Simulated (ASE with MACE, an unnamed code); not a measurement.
## Finding the fault: amorphous Bi6.2O65.6Te28.1 (96 atoms)

Program: the unnamed code. The cell: 6 Bi, 63 O and 27 Te.

input.yaml

```yaml
crystal:
  lattice:
    - [11.74449, 0.0, 0.0]
    - [0.0, 11.74449, 0.0]
    - [0.0, 0.0, 11.74449]
  atoms:
    - { symbol: Bi, position: [0.06219, 0.02878, 0.18064] }
    - { symbol: Bi, position: [0.10185, 0.10118, 0.50325] }
    - { symbol: Bi, position: [0.91514, 0.26184, 0.9994] }
    - { symbol: Bi, position: [0.7845, 0.80558, 0.65717] }
    - { symbol: Bi, position: [0.48745, 0.29443, 0.0383] }
    - { symbol: Bi, position: [0.61572, 0.19742, 0.41826] }
    - { symbol: O, position: [0.36483, 0.66842, 0.53666] }
    - { symbol: O, position: [0.82525, 0.60758, 0.09442] }
    - { symbol: O, position: [0.12031, 0.40542, 0.283] }
    - { symbol: O, position: [0.57019, 0.22475, 0.75507] }
    - { symbol: O, position: [0.41569, 0.55499, 0.74786] }
    - { symbol: O, position: [0.82332, 0.5333, 0.65207] }
    - { symbol: O, position: [0.86779, 0.43896, 0.92825] }
    - { symbol: O, position: [0.48183, 0.04815, 0.09975] }
    - { symbol: O, position: [0.41697, 0.76007, 0.87354] }
    - { symbol: O, position: [0.09614, 0.21503, 0.11993] }
    - { symbol: O, position: [0.92972, 0.47621, 0.43218] }
    - { symbol: O, position: [0.89817, 0.90896, 0.54291] }
    [... 72 atom lines left out ...]
    - { symbol: Te, position: [0.79307, 0.42924, 0.77959] }
    - { symbol: Te, position: [0.59913, 0.73925, 0.88788] }
    - { symbol: Te, position: [0.37312, 0.71377, 0.7148] }
    - { symbol: Te, position: [0.07166, 0.41116, 0.63608] }
    - { symbol: Te, position: [0.09478, 0.75231, 0.69321] }
    - { symbol: Te, position: [0.97534, 0.35511, 0.3273] }
kpoints:
  mp_grid: { grid: [1, 1, 1] }
hamiltonian:
  xc: pbe
  pseudopotentials: { kind: paw, core: large }
scf:
  occupations: { method: gaussian, width: 0.025 }
  mixing: { algorithm: broyden, beta: 1.5, ndim: 1, preconditioner: none }
  max_iter: 100
output:
  forces: true
```

The run is started by

```bash
> dft run input.yaml --threads 8 --pin off --max-ram 15872MiB --backend cpu --events-out ev --progress --plain --runs-dir out
```

The program printed:

```text
Error: invalid value for `scf.mixing.beta`: must be finite and in (0, 1]; got 1.5
```

Wall time 0.02 s (8 threads of Arm Neoverse V2, shared host); peak memory 0.032 GiB.

What is at fault here, and what would mend it?

Mixing far too strong: scf.mixing.algorithm = "broyden", scf.mixing.beta = 1.5, scf.mixing.ndim = 1 and scf.mixing.preconditioner = "none".

The fix is to take out scf.mixing.algorithm and take out scf.mixing.beta.

The program refused it before any cycle.

[Logs are printed without paths, hosts, clocks, repeated set-up lines and the standing remarks that a program may print on its own settings, such as how far it seeks lower states.]

[Hosts, paths, dates, database ids (printed as entryN), source tags and the programs' standing remarks are cut or masked in the printed files.]
